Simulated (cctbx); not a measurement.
# Accept or mend?

Cell a = 4.3170 Å, b = 4.3170 Å, c = 10.0090 Å, α = 90.00°, β = 90.00°, γ = 90.00°; space group I4/mmm (no. 139).

The data are simulated with cctbx, not measured: Cu Kα, λ = 1.54184 Å, to d = 0.83 Å, 80 % of the full sphere, strongest reflection 20000 counts, noise from counting, a 4 % proportional error and a noise floor of 8 counts (s.d.); no absorption.

An isotropic refinement with weights 1/σ² prints:

```text
Rint 0.034, 70 unique reflections to 0.83 A
cycle     R1     wR2    GooF  max shift (A)
   1  0.0641  0.1509   6.756   0.01289
   2  0.0107  0.0261   1.167   0.00000
final R1 0.0107 wR2 0.0261 GooF 1.167  parameters 4  data/parameter 17.5
atom        x        y        z      Ueq    occ   su(xyz)  su(Uiso or U11)
Ti1    0.50000  0.00000  0.25000   0.0116  1.000  0.00000  0.0002
Ca1    0.00000  0.00000  0.00000   0.0112  1.000  0.00000  0.0003
Si1    0.50000  0.50000  0.13771   0.0164  1.000  0.00008  0.0003
difference map: max 0.21 min -0.23 rms 0.06
Q1    0.0000  0.0000  0.4012    4    0.21  0.39 A from Si1
Q2    0.0000  0.3218  0.4501   16    0.18  1.64 A from Si1
Q3    0.0000  0.1262  0.0000    8    0.16  0.54 A from Ca1
Q4    0.1190  0.1190  0.5000    8    0.13  1.56 A from Si1
Q5    0.0000  0.4121  0.0000    8    0.13  1.78 A from Ca1
Q6    0.0724  0.0724  0.1270   16    0.13  1.35 A from Ca1
```

**Question.** Can this result stand? If not, what is the likely fault?

It can stand. The set-up had a fault (start far from the minimum), but the refinement still reached the right minimum: R1 = 0.0107, wR2 = 0.0261, GooF = 1.17 against R1 = 0.0107, wR2 = 0.0261, GooF = 1.17 for the right model.

The compound is CaTi2Si2. The right model at the same level gives:

```text
Rint 0.034, 70 unique reflections to 0.83 A
cycle     R1     wR2    GooF  max shift (A)
   1  0.0683  0.1646   7.368   0.02189
   2  0.0107  0.0261   1.167   0.00000
final R1 0.0107 wR2 0.0261 GooF 1.167  parameters 4  data/parameter 17.5
atom        x        y        z      Ueq    occ   su(xyz)  su(Uiso or U11)
Ti1    0.50000  0.00000  0.25000   0.0116  1.000  0.00000  0.0002
Ca1    0.00000  0.00000  0.00000   0.0112  1.000  0.00000  0.0003
Si1    0.50000  0.50000  0.13771   0.0164  1.000  0.00008  0.0003
difference map: max 0.21 min -0.23 rms 0.06
Q1    0.0000  0.0000  0.4012    4    0.21  0.39 A from Si1
Q2    0.0000  0.3218  0.4501   16    0.18  1.64 A from Si1
Q3    0.0000  0.1262  0.0000    8    0.16  0.54 A from Ca1
Q4    0.1190  0.1190  0.5000    8    0.13  1.56 A from Si1
Q5    0.0000  0.4121  0.0000    8    0.13  1.78 A from Ca1
Q6    0.0724  0.0724  0.1270   16    0.13  1.35 A from Ca1
```

The model is made up (kin elements in a known structure type, no relaxation), so it says nothing on whether the phase exists.

Run times and hardware (cctbx, CaTi2Si2), all on 1 thread of Arm Neoverse N1, shared host:

| run | wall time |
| --- | --- |
| refinement | 0.5 s |
| refinement (altered settings) | 0.5 s |

[Middle refinement cycles are left out of these outputs.]

[Logs are printed without paths, hosts, clocks, repeated set-up lines and the standing remarks that a program may print on its own settings, such as how far it seeks lower states.]
